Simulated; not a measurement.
## Fe(100) / 3.5 Å vacuum / Fe(100) under bias

How does the current of Fe(100) / 3.5 Å vacuum / Fe(100) depend on the alignment of the two magnets?

Method: plane-wave DFT, PBE, PAW files, collinear spin; density and current solved under bias between two reservoirs (Landauer), atoms on ideal sites.

### 1. The starting structure

The cell holds 34 atoms: 34 Fe. Its edges and angles: a = 2.866 Å, b = 2.866 Å, c = 63.364 Å, α = 90.0°, β = 90.0°, γ = 90.0°. It derives from Fe. Regions: left lead, 17 atoms (17 Fe); right lead, 17 atoms (17 Fe). Vacuum lies along c.

### 2. Parallel moments

The density is solved on a 7×7 mesh with one point along the slab's normal, since vacuum closes the cell; the transmission takes a finer 18×18 mesh, because tunnelling weighs small parts of the zone. The current is taken at 300 K, and the energy step of 0.036 eV resolves that Fermi function; the density is filled with the wider smearing of 0.1 eV, which the coarser mesh needs. The outer part of each lead acts as a reservoir.

input.yaml

```yaml
crystal:
  lattice:
    - [2.8665, 0.0, 0.0]
    - [0.0, 2.8665, 0.0]
    - [0.0, 0.0, 63.364]
  atoms:
    - { symbol: Fe, position: [0.0, 0.0, 0.1104728237], spin: 3.0 }
    - { symbol: Fe, position: [0.5, 0.5, 0.1330921343], spin: 3.0 }
    - { symbol: Fe, position: [0.0, 0.0, 0.155711445], spin: 3.0 }
    - { symbol: Fe, position: [0.5, 0.5, 0.1783307556], spin: 3.0 }
    - { symbol: Fe, position: [0.0, 0.0, 0.2009500663], spin: 3.0 }
    - { symbol: Fe, position: [0.5, 0.5, 0.2235693769], spin: 3.0 }
    - { symbol: Fe, position: [0.0, 0.0, 0.2461886876], spin: 3.0 }
    - { symbol: Fe, position: [0.5, 0.5, 0.2688079982], spin: 3.0 }
    - { symbol: Fe, position: [0.0, 0.0, 0.2914273089], spin: 3.0 }
    - { symbol: Fe, position: [0.5, 0.5, 0.3140466195], spin: 3.0 }
    - { symbol: Fe, position: [0.0, 0.0, 0.3366659302], spin: 3.0 }
    - { symbol: Fe, position: [0.5, 0.5, 0.3592852408], spin: 3.0 }
    - { symbol: Fe, position: [0.0, 0.0, 0.3819045515], spin: 3.0 }
    - { symbol: Fe, position: [0.5, 0.5, 0.4045238621], spin: 3.0 }
    - { symbol: Fe, position: [0.0, 0.0, 0.4271431728], spin: 3.0 }
    - { symbol: Fe, position: [0.5, 0.5, 0.4497624834], spin: 3.0 }
    - { symbol: Fe, position: [0.0, 0.0, 0.4723817941], spin: 3.0 }
    - { symbol: Fe, position: [0.0, 0.0, 0.5276182059], spin: 3.0 }
    - { symbol: Fe, position: [0.5, 0.5, 0.5502375166], spin: 3.0 }
    - { symbol: Fe, position: [0.0, 0.0, 0.5728568272], spin: 3.0 }
    - { symbol: Fe, position: [0.5, 0.5, 0.5954761379], spin: 3.0 }
    - { symbol: Fe, position: [0.0, 0.0, 0.6180954485], spin: 3.0 }
    - { symbol: Fe, position: [0.5, 0.5, 0.6407147592], spin: 3.0 }
    - { symbol: Fe, position: [0.0, 0.0, 0.6633340698], spin: 3.0 }
    - { symbol: Fe, position: [0.5, 0.5, 0.6859533805], spin: 3.0 }
    - { symbol: Fe, position: [0.0, 0.0, 0.7085726911], spin: 3.0 }
    - { symbol: Fe, position: [0.5, 0.5, 0.7311920018], spin: 3.0 }
    - { symbol: Fe, position: [0.0, 0.0, 0.7538113124], spin: 3.0 }
    - { symbol: Fe, position: [0.5, 0.5, 0.7764306231], spin: 3.0 }
    - { symbol: Fe, position: [0.0, 0.0, 0.7990499337], spin: 3.0 }
    - { symbol: Fe, position: [0.5, 0.5, 0.8216692444], spin: 3.0 }
    - { symbol: Fe, position: [0.0, 0.0, 0.844288555], spin: 3.0 }
    - { symbol: Fe, position: [0.5, 0.5, 0.8669078657], spin: 3.0 }
    - { symbol: Fe, position: [0.0, 0.0, 0.8895271763], spin: 3.0 }
magnetization:
  spin_polarized: true
kpoints:
  mp_grid: { grid: [7, 7, 1] }
hamiltonian:
  xc: pbe
scf:
  occupations: { method: fermi_dirac, width: 0.1 }
  max_iter: 80
output:
  current_voltage:
    leads: [[7, 9], [24, 26]]
    bias: [0.2, 0.5, 1.0]
    kmesh: [18, 18]
    de: 0.036
    electrode_ends: [16, 17]
  write_potential: true
  write_density: true
  volumetric_format: npy
```

Run with:

```console
dft run input.yaml --threads 4 --pin off --max-ram 15360MiB --backend cpu --events-out ev --progress --plain --runs-dir out
```

Numbers of over 12 decimals in the logs are rounded to 6 here.

The log of the run:

```text
Engine: dft, aarch64-unknown-linux-gnu
Pseudopotentials: kind: paw
Pseudopotential: Fe, paw, valence charge 16, recommended cutoff 420 eV (normal), Fe.paw
Functional definition: PBE
  parameter kappa = 0.804
  parameter beta = 0.066725
  exchange = pbe_x(kappa = kappa, mu = beta*pi^2/3)
  correlation = pbe_c(beta = beta)
Crystal: 34 atoms, lattice volume = 520.651 Å³
Basis set: ecut = 420 eV, 10167 PW (Γ)
Bands: 388, of which v1, the nominal top of the filled ones, is band 272 counted from 1 (271 counted from 0)
Symmetry: 16 space group operations
Space group: P4/mmm (ITA 123), of the structure as read, at distance tolerance 8.0e-5 Å
Magnetic group: BNS 123.339 (UNI 999), of the structure as read, at distance tolerance 8.0e-5 Å
k-points: 10 of 49
Non-local potential: Fe, projectors of the file, l = 0: 3, l = 1: 2, l = 2: 3, l = 3: 1
PAW form: soft (Blöchl's): semilocal exchange-correlation on the pseudo side does not see the compensation charge
PAW one-centre angular grid: Fe, 590 points (default); XC on 64 Gauss nodes
Initial density: superposition of atomic densities (neutral atoms: chi_scale 0, normalization atom)
Starting moments: Σ|m| = 102 μB on 34 of 34 sites
Initial wavefunctions: pseudopotential atomic-orbital guess
Functional: x = pbe(κ = 0.804, μ = 0.219515), c = pbe(β = 0.066725)
SCF iter   1: F=—  HF=-152332.831787 eV  |F-HF|=—  |Δ(HF+E_count)|=         —  Δρ=8.43e-2 (↑8.43e-2 ↓5.57e-2)  dr2=1.37e2  dr2_m=1.34e1  M=80.605 μB ∫|m|=81.894 μB  β_m=0.30  ethr=3.10e-3  ⟨swp⟩=6.4  Hψ=30627  notcnv=0  defer=570
Mixer restart at iter 1: flushing history
preconditioner: auto → LDOS  [metal: Δε(μ)=0.018 eV  Ē_g=7.780 eV  σ=0.100 eV  W_gap=0.05  n_scr=186 (ndim 8)  ℏωp=26.8 eV  f_vac=0.192  D(μ)=28.17/eV (n_scr^D=278)]
spin=Collinear: LDOS preconditioning applied to the charge; magnetization (m = ρ↑ − ρ↓) channel mixes plain (no charge-response kernel on spin).
SCF iter   2: F=—  HF=-152314.616206 eV  |F-HF|=—  |Δ(HF+E_count)|=    1.82e1  Δρ=2.82e-2 (↑1.70e-2 ↓2.82e-2)  dr2=1.25e1  dr2_m=2.07e0  M=84.293 μB ∫|m|=86.508 μB  β_m=0.32  ethr=3.10e-3  ⟨swp⟩=3.1  Hψ=14345  notcnv=0  defer=1075
SCF iter   3: F=—  HF=-152323.120189 eV  |F-HF|=—  |Δ(HF+E_count)|=    8.50e0  Δρ=1.75e-2 (↑1.37e-2 ↓1.75e-2)  dr2=1.20e0  dr2_m=1.09e0  M=82.321 μB ∫|m|=85.010 μB  β_m=0.41  ethr=2.29e-3  ⟨swp⟩=2.8  Hψ=10070  notcnv=0  defer=1083
SCF iter   4: F=—  HF=-152328.896519 eV  |F-HF|=—  |Δ(HF+E_count)|=    5.78e0  Δρ=9.30e-3 (↑7.78e-3 ↓9.30e-3)  dr2=1.09e0  dr2_m=3.17e-1  M=81.267 μB ∫|m|=84.511 μB  β_m=0.69  ethr=2.20e-4  ⟨swp⟩=2.5  Hψ=12151  notcnv=0  defer=1085
SCF iter   5: F=—  HF=-152331.545700 eV  |F-HF|=—  |Δ(HF+E_count)|=    2.65e0  Δρ=5.92e-3 (↑5.92e-3 ↓3.91e-3)  dr2=3.93e-1  dr2_m=5.03e-2  M=81.081 μB ∫|m|=84.823 μB  β_m=0.59  ethr=2.00e-4  ⟨swp⟩=2.3  Hψ=10629  notcnv=0  defer=1089
SCF iter   6: F=—  HF=-152331.846702 eV  |F-HF|=—  |Δ(HF+E_count)|=   3.01e-1  Δρ=2.23e-3 (↑2.23e-3 ↓1.83e-3)  dr2=9.87e-2  dr2_m=3.07e-3  M=80.740 μB ∫|m|=84.645 μB  β_m=0.61  ethr=7.22e-5  ⟨swp⟩=2.0  Hψ=12546  notcnv=0  defer=1089
SCF iter   7: F=—  HF=-152331.897278 eV  |F-HF|=—  |Δ(HF+E_count)|=   5.06e-2  Δρ=9.04e-4 (↑9.04e-4 ↓6.42e-4)  dr2=1.38e-2  dr2_m=1.01e-3  M=80.438 μB ∫|m|=84.437 μB  β_m=0.58  ethr=1.81e-5  ⟨swp⟩=2.2  Hψ=12172  notcnv=0  defer=1089
SCF iter   8: F=—  HF=-152331.897925 eV  |F-HF|=—  |Δ(HF+E_count)|=   6.47e-4  Δρ=4.65e-4 (↑4.65e-4 ↓2.16e-4)  dr2=1.34e-3  dr2_m=3.16e-4  M=80.370 μB ∫|m|=84.400 μB  β_m=0.58  ethr=2.53e-6  ⟨swp⟩=2.2  Hψ=11632  notcnv=0  defer=1089
SCF iter   9: F=—  HF=-152331.897862 eV  |F-HF|=—  |Δ(HF+E_count)|=   6.33e-5  Δρ=1.99e-4 (↑1.99e-4 ↓1.30e-4)  dr2=1.90e-4  dr2_m=8.74e-5  M=80.378 μB ∫|m|=84.408 μB  β_m=0.59  ethr=2.46e-7  ⟨swp⟩=2.3  Hψ=11432  notcnv=0  defer=1089
SCF iter  10: F=—  HF=-152331.897856 eV  |F-HF|=—  |Δ(HF+E_count)|=   5.55e-6  Δρ=1.07e-4 (↑1.07e-4 ↓5.65e-5)  dr2=9.81e-5  dr2_m=2.28e-5  M=80.378 μB ∫|m|=84.409 μB  β_m=0.61  ethr=3.50e-8  ⟨swp⟩=3.0  Hψ=13917  notcnv=0  defer=1089
SCF iter  11: F=—  HF=-152331.897860 eV  |F-HF|=—  |Δ(HF+E_count)|=   3.73e-6  Δρ=4.26e-5 (↑4.26e-5 ↓1.96e-5)  dr2=2.11e-5  dr2_m=2.33e-6  M=80.376 μB ∫|m|=84.407 μB  β_m=0.58  ethr=1.80e-8  ⟨swp⟩=2.0  Hψ=9724  notcnv=0  defer=1089
SCF iter  12: F=—  HF=-152331.897860 eV  |F-HF|=—  |Δ(HF+E_count)|=   3.78e-7  Δρ=2.37e-5 (↑2.37e-5 ↓1.36e-5)  dr2=5.36e-6  dr2_m=4.65e-7  M=80.379 μB ∫|m|=84.409 μB  β_m=0.51  ethr=3.87e-9  ⟨swp⟩=2.1  Hψ=11062  notcnv=0  defer=1089
SCF iter  13: F=—  HF=-152331.897860 eV  |F-HF|=—  |Δ(HF+E_count)|=   9.44e-8  Δρ=8.87e-6 (↑8.87e-6 ↓5.58e-6)  dr2=5.37e-7  dr2_m=1.88e-7  M=80.377 μB ∫|m|=84.408 μB  β_m=0.58  ethr=9.85e-10  ⟨swp⟩=2.5  Hψ=11997  notcnv=0  defer=1089
SCF iter  14: F=—  HF=-152331.897860 eV  |F-HF|=—  |Δ(HF+E_count)|=   8.75e-8  Δρ=3.09e-6 (↑3.09e-6 ↓2.77e-6)  dr2=7.16e-8  dr2_m=2.22e-8  M=80.377 μB ∫|m|=84.408 μB  β_m=0.60  ethr=9.87e-11  ⟨swp⟩=2.7  Hψ=12010  notcnv=0  defer=1089
SCF iter  15: F=—  HF=-152331.897860 eV  |F-HF|=—  |Δ(HF+E_count)|=   4.46e-8  Δρ=2.60e-6 (↑2.34e-6 ↓2.60e-6)  dr2=3.95e-7  dr2_m=7.92e-9  M=80.377 μB ∫|m|=84.408 μB  β_m=0.65  ethr=1.32e-11  ⟨swp⟩=2.6  Hψ=13350  notcnv=0  defer=1089
SCF iter  16: F=-152331.897860 eV  HF=-152331.897860 eV  |F-HF|=1.25e-8  |Δ(HF+E_count)|=   8.99e-9  Δρ=1.15e-6 (↑1.15e-6 ↓8.15e-7)  dr2=1.57e-8  dr2_m=1.16e-9  M=80.377 μB ∫|m|=84.408 μB  ethr=1.32e-11  ⟨swp⟩=12.4  Hψ=43830  notcnv=0
SCF 1 converged in 16 iterations: F = -152331.897860 eV  dr2 = 1.57e-8
  greatest PAW one-centre occupation: 1.003 electrons in one spin orbital (limit 2), on the Fe atom at site 33 (counted from 0), in its partial waves of l = 1
bias +0 V, iteration  1: dr2 2.37e-1 eV, mean Fermi level 12.8457 eV
bias +0 V, iteration  2: dr2 1.13e-1 eV, mean Fermi level 12.8471 eV
bias +0 V, iteration  3: dr2 1.89e-3 eV, mean Fermi level 12.8467 eV
bias +0 V, iteration  4: dr2 2.58e-4 eV, mean Fermi level 12.8490 eV
bias +0 V, iteration  5: dr2 8.07e-4 eV, mean Fermi level 12.8474 eV
bias +0 V, iteration  6: dr2 2.93e-4 eV, mean Fermi level 12.8483 eV
bias +0 V, iteration  7: dr2 2.05e-4 eV, mean Fermi level 12.8476 eV
bias +0 V, iteration  8: dr2 2.64e-5 eV, mean Fermi level 12.8484 eV
bias +0 V, iteration  9: dr2 4.59e-5 eV, mean Fermi level 12.8482 eV
bias +0 V, iteration 10: dr2 1.28e-5 eV, mean Fermi level 12.8483 eV
bias +0 V, iteration 11: dr2 1.00e-6 eV, mean Fermi level 12.8482 eV
bias +0 V, iteration 12: dr2 3.81e-7 eV, mean Fermi level 12.8483 eV
bias +0 V, iteration 13: dr2 3.89e-7 eV, mean Fermi level 12.8484 eV
bias +0 V, iteration 14: dr2 3.96e-7 eV, mean Fermi level 12.8484 eV
bias +0 V, iteration 15: dr2 1.62e-7 eV, mean Fermi level 12.8484 eV
bias +0 V, iteration 16: dr2 3.16e-8 eV, mean Fermi level 12.8484 eV
bias +0.2 V, iteration  1: dr2 1.91e2 eV, mean Fermi level 12.8531 eV
bias +0.2 V, iteration  2: dr2 3.44e1 eV, mean Fermi level 12.8479 eV
bias +0.2 V, iteration  3: dr2 8.63e-2 eV, mean Fermi level 12.8468 eV
bias +0.2 V, iteration  4: dr2 3.74e-1 eV, mean Fermi level 12.8510 eV
bias +0.2 V, iteration  5: dr2 7.98e-2 eV, mean Fermi level 12.8416 eV
bias +0.2 V, iteration  6: dr2 2.60e-2 eV, mean Fermi level 12.8504 eV
bias +0.2 V, iteration  7: dr2 4.50e-2 eV, mean Fermi level 12.8458 eV
bias +0.2 V, iteration  8: dr2 2.35e-3 eV, mean Fermi level 12.8494 eV
bias +0.2 V, iteration  9: dr2 1.00e-3 eV, mean Fermi level 12.8482 eV
bias +0.2 V, iteration 10: dr2 7.37e-4 eV, mean Fermi level 12.8490 eV
bias +0.2 V, iteration 11: dr2 1.83e-4 eV, mean Fermi level 12.8488 eV
bias +0.2 V, iteration 12: dr2 5.31e-5 eV, mean Fermi level 12.8488 eV
bias +0.2 V, iteration 13: dr2 2.93e-5 eV, mean Fermi level 12.8486 eV
bias +0.2 V, iteration 14: dr2 6.33e-6 eV, mean Fermi level 12.8487 eV
bias +0.2 V, iteration 15: dr2 7.88e-7 eV, mean Fermi level 12.8486 eV
bias +0.2 V, iteration 16: dr2 7.06e-7 eV, mean Fermi level 12.8487 eV
bias +0.2 V, iteration 17: dr2 5.26e-7 eV, mean Fermi level 12.8487 eV
bias +0.2 V, iteration 18: dr2 3.18e-7 eV, mean Fermi level 12.8487 eV
bias +0.2 V, iteration 19: dr2 3.32e-8 eV, mean Fermi level 12.8487 eV
bias +0.5 V, iteration  1: dr2 4.97e1 eV, mean Fermi level 12.8512 eV
bias +0.5 V, iteration  2: dr2 9.81e0 eV, mean Fermi level 12.8478 eV
bias +0.5 V, iteration  3: dr2 5.06e-1 eV, mean Fermi level 12.8480 eV
bias +0.5 V, iteration  4: dr2 1.46e-2 eV, mean Fermi level 12.8518 eV
bias +0.5 V, iteration  5: dr2 2.13e-2 eV, mean Fermi level 12.8491 eV
bias +0.5 V, iteration  6: dr2 4.05e-2 eV, mean Fermi level 12.8506 eV
bias +0.5 V, iteration  7: dr2 1.23e-2 eV, mean Fermi level 12.8482 eV
bias +0.5 V, iteration  8: dr2 1.01e-3 eV, mean Fermi level 12.8489 eV
bias +0.5 V, iteration  9: dr2 6.02e-4 eV, mean Fermi level 12.8490 eV
bias +0.5 V, iteration 10: dr2 1.74e-4 eV, mean Fermi level 12.8494 eV
bias +0.5 V, iteration 11: dr2 2.44e-4 eV, mean Fermi level 12.8490 eV
bias +0.5 V, iteration 12: dr2 1.42e-4 eV, mean Fermi level 12.8491 eV
bias +0.5 V, iteration 13: dr2 6.16e-5 eV, mean Fermi level 12.8490 eV
bias +0.5 V, iteration 14: dr2 1.69e-5 eV, mean Fermi level 12.8492 eV
bias +0.5 V, iteration 15: dr2 4.79e-6 eV, mean Fermi level 12.8491 eV
bias +0.5 V, iteration 16: dr2 2.97e-7 eV, mean Fermi level 12.8492 eV
bias +0.5 V, iteration 17: dr2 6.51e-7 eV, mean Fermi level 12.8491 eV
bias +0.5 V, iteration 18: dr2 4.10e-7 eV, mean Fermi level 12.8492 eV
bias +0.5 V, iteration 19: dr2 3.17e-7 eV, mean Fermi level 12.8491 eV
bias +0.5 V, iteration 20: dr2 2.17e-7 eV, mean Fermi level 12.8491 eV
bias +0.5 V, iteration 21: dr2 9.47e-8 eV, mean Fermi level 12.8491 eV
bias +1 V, iteration  1: dr2 4.70e-1 eV, mean Fermi level 12.8498 eV
bias +1 V, iteration  2: dr2 3.34e-1 eV, mean Fermi level 12.8494 eV
bias +1 V, iteration  3: dr2 6.66e-2 eV, mean Fermi level 12.8495 eV
bias +1 V, iteration  4: dr2 2.58e-2 eV, mean Fermi level 12.8490 eV
bias +1 V, iteration  5: dr2 1.63e-2 eV, mean Fermi level 12.8501 eV
bias +1 V, iteration  6: dr2 5.38e-3 eV, mean Fermi level 12.8501 eV
bias +1 V, iteration  7: dr2 1.15e-2 eV, mean Fermi level 12.8487 eV
bias +1 V, iteration  8: dr2 2.75e-3 eV, mean Fermi level 12.8503 eV
bias +1 V, iteration  9: dr2 5.94e-4 eV, mean Fermi level 12.8496 eV
bias +1 V, iteration 10: dr2 1.93e-4 eV, mean Fermi level 12.8498 eV
bias +1 V, iteration 11: dr2 5.16e-5 eV, mean Fermi level 12.8499 eV
bias +1 V, iteration 12: dr2 6.13e-5 eV, mean Fermi level 12.8499 eV
bias +1 V, iteration 13: dr2 1.36e-5 eV, mean Fermi level 12.8498 eV
bias +1 V, iteration 14: dr2 9.10e-6 eV, mean Fermi level 12.8498 eV
bias +1 V, iteration 15: dr2 4.59e-6 eV, mean Fermi level 12.8498 eV
bias +1 V, iteration 16: dr2 1.52e-6 eV, mean Fermi level 12.8498 eV
bias +1 V, iteration 17: dr2 3.80e-7 eV, mean Fermi level 12.8498 eV
bias +1 V, iteration 18: dr2 1.91e-7 eV, mean Fermi level 12.8498 eV
bias +1 V, iteration 19: dr2 4.18e-8 eV, mean Fermi level 12.8498 eV
transmission: 319 of 3190 steps passed
transmission: 638 of 3190 steps passed
[...]
transmission: 3190 of 3190 steps passed
WARN: The output density's exchange-correlation potential varies sharply where the density is thin. Do not read a vacuum level from v_tot or v_xc, or from such a field of the output density. On a cell that repeats whose density bears no net charge and no dipole along the vacuum's axis use v_es (v_loc + v_h of the components); under efield.dipole_correction with no amplitude use v_es + v_field, which holds any externa [...]
SCF converged after 16 iterations
Magnetization: 80.3772 μB (312.1886 up, 231.8114 down)
Absolute magnetization: 84.4100 μB (∫|ρ↑−ρ↓|, with the PAW one-centre terms)
Spin contamination: 1.4269 ħ² per cell (⟨S²⟩ above its minimum at these occupations)
Per-site moments (μB) at R_I (Å): [(2.983929, 1.024015), (2.416418, 1.024015), (2.413968, 1.024015), (2.293614, 1.024015), (2.296748, 1.024015), (2.276560, 1.024015), (2.279744, 1.024015), (2.272777, 1.024015), (2.274673, 1.024015), (2.273593, 1.024015), (2.276439, 1.024015), (2.281283, 1.024015), (2.286687, 1.024015), (2.299961, 1.024015), (2.383651, 1.024015), (2.414609, 1.024015), (2.985236, 1.024016), (2.985236,  [...]
Free energy (F): -152331.897860 eV
Harris-Foulkes:  -152331.897860 eV  (|F-HF|=1.25e-8)
Internal energy: -152330.746092 eV  (E = F + TS)
E sigma→0 (E₀):  -152331.321976 eV
Entropy (-TS):   -1.151768 eV (-33.876 meV/atom)
Fermi energy:    12.842414 eV
--- Per-component energies (eV) ---
  E_band       = -10264.912044
  E_kinetic    = 11860.104979
  E_local      = -1242503.092872  (includes V_loc(G=0)·N_el)
  E_nonlocal   = 7471.846432
  E_hartree    = 614115.777527
  E_xc         = -3983.437876
  E_vxc        = -5127.571138  (∫ρ·V_xc dr)
  E_paw        = -46477.194909  (= ΣΔE_a)
  E_vpaw       = -10197.794981  (= ΣTr[D̂ρ^β])
  E_aug_tail   = 0.026267  (compensation charges beyond the density's cutoff)
  E_ewald      = 507185.224361
  E_smearing   = -1.151768  (= −TS)
  E_closure    = -0.000000  (closes the sum)
  Σ components = -152331.897860   (vs F -152331.897860, Δ=0.00e0)
--- Band table (eV; the first three rows and the last of 20) ---
  k-point 0 ↑: bands = [... 268 lower, 11.6368, 11.6368, 11.6381, 11.6382, 11.7327, 11.7327, 11.7761, 11.7793, ... 112 higher]
  k-point 1 ↑: bands = [... 268 lower, 11.5980, 11.6019, 11.6101, 11.6440, 11.7032, 11.7129, 11.7842, 11.7877, ... 112 higher]
  k-point 2 ↑: bands = [... 268 lower, 11.6328, 11.6361, 11.6402, 11.6456, 11.6466, 11.6705, 11.6996, 11.7009, ... 112 higher]
  k-point 9 ↓: bands = [... 268 lower, 14.7764, 14.7764, 14.7857, 14.7926, 14.7953, 14.8047, 14.8064, 14.8073, ... 112 higher]
--- Current–voltage curve ---
  leads      : [7, 9] from 7.00 to 29.93 and [24, 26] from 33.43 to 56.36 Å, reservoirs outside 21.59 and 41.77
  electrodes : end at 29.93 and 33.43 Å
  density    : 408 bands, filled at a thermal energy of 1.000e-1 eV; current at 300 K
  bias (V)   current (A)   every other point   every other energy   edges, levels   drop (V)   electrons moved   misfit (meV)   iterations
        +0      0.0000e0            0.0000e0             0.0000e0        0.0000e0     +0.000            0.00e0           41.2   16
      +0.2     4.1165e-6           4.3156e-6            4.1178e-6       2.8850e-8     +0.176           1.55e-3           42.6   19
      +0.5     1.0047e-5           1.0224e-5            1.0048e-5       2.7824e-7     +0.440           4.61e-3           44.1   21
        +1     2.0229e-5           1.9626e-5            2.0226e-5       3.5471e-7     +0.875           8.85e-3           45.3   19
  At 0 V the conductance is 2.1486e-5 S, 2.6149e14 S/m².
```

Run time: 66 min. Hardware: 4 threads of Arm Neoverse V2, shared host; peak memory 7.3 GiB.

Numbers from this step:

```
free energy                               : -152331.8979 eV
energy at zero smearing                   : -152331.3220 eV
Fermi energy                              : 12.84 eV
magnetization                             : 80.38 μB
absolute magnetization                    : 84.41 μB
conductance at 0 V                        : 2.61e14 S/m²
conductance at 0 V per cell               : 0.2773 G₀
current at 0.2 V                          : 4.12e-6 A
voltage drop at 0.2 V                     : 0.1758 V
current at 0.5 V                          : 1.00e-5 A
voltage drop at 0.5 V                     : 0.4402 V
current at 1 V                            : 2.02e-5 A
voltage drop at 1 V                       : 0.8748 V
cell area                                 : 8.217 Å²
I/V at the lowest positive bias, per cell : 0.2656 G₀
```

Cell area 8.217 Å². Current through one cell against bias:

| bias (V) | I (μA) | current ampere up (μA) | current_ampere down (μA) |
| --- | --- | --- | --- |
| 0.000 | 0 | 0 | 0 |
| 0.200 | 4.12 | 3.56 | 0.554 |
| 0.500 | 10.0 | 8.54 | 1.51 |
| 1.000 | 20.2 | 16.9 | 3.28 |

Curves for up to five of the biases; the window between the two Fermi levels is ±V/2. Table of transmission per spin, zone mean, spin up by energy, zero at the mean Fermi level; read off at these points:

| energy (eV) | 0 V | 0.2 V | 0.5 V | 1 V |
| --- | --- | --- | --- | --- |
| -0.792 | - | - | - | 0.195 |
| -0.720 | - | - | - | 0.168 |
| -0.648 | - | - | - | 0.191 |
| -0.540 | - | - | 0.354 | 0.329 |
| -0.468 | - | - | 0.372 | 0.325 |
| -0.396 | - | - | 0.394 | 0.386 |
| -0.324 | - | 0.396 | 0.395 | 0.378 |
| -0.252 | 0.468 | 0.417 | 0.400 | 0.378 |
| -0.144 | 0.434 | 0.450 | 0.423 | 0.411 |
| -0.072 | 0.452 | 0.453 | 0.454 | 0.421 |
| 0.000 | 0.461 | 0.461 | 0.469 | 0.435 |
| 0.072 | 0.472 | 0.471 | 0.440 | 0.449 |
| 0.144 | 0.478 | 0.482 | 0.477 | 0.468 |
| 0.252 | 0.517 | 0.511 | 0.500 | 0.452 |
| 0.324 | - | 0.544 | 0.510 | 0.504 |
| 0.396 | - | - | 0.510 | 0.516 |
| 0.468 | - | - | 0.560 | 0.531 |
| 0.540 | - | - | 0.586 | 0.542 |
| 0.648 | - | - | - | 0.575 |
| 0.720 | - | - | - | 0.589 |
| 0.792 | - | - | - | 0.604 |

Curves for up to five of the biases; the window between the two Fermi levels is ±V/2. Table of transmission per spin, zone mean, spin down by energy, zero at the mean Fermi level; read off at these points:

| energy (eV) | 0 V | 0.2 V | 0.5 V | 1 V |
| --- | --- | --- | --- | --- |
| -0.792 | - | - | - | 0.124 |
| -0.684 | - | - | - | 0.136 |
| -0.576 | - | - | - | 0.159 |
| -0.468 | - | - | 0.235 | 0.105 |
| -0.324 | - | 0.242 | 0.158 | 0.0693 |
| -0.252 | 0.260 | 0.216 | 0.106 | 0.0895 |
| -0.216 | 0.236 | 0.188 | 0.102 | 0.0922 |
| -0.108 | 0.135 | 0.106 | 0.126 | 0.0798 |
| 0.000 | 0.0998 | 0.0753 | 0.0705 | 0.116 |
| 0.108 | 0.0374 | 0.0509 | 0.0439 | 0.104 |
| 0.216 | 0.0903 | 0.0656 | 0.0420 | 0.0803 |
| 0.324 | - | 0.0806 | 0.0366 | 0.0798 |
| 0.468 | - | - | 0.0676 | 0.0673 |
| 0.576 | - | - | - | 0.0650 |
| 0.684 | - | - | - | 0.0890 |
| 0.792 | - | - | - | 0.0575 |

(Part 1 of 2 ends here.)

[Logs are printed without paths, hosts, clocks, repeated set-up lines and the standing remarks that a program may print on its own settings, such as how far it seeks lower states.]

[Hosts, paths, dates, database ids (printed as entryN), source tags and the programs' standing remarks are cut or masked in the printed files.]
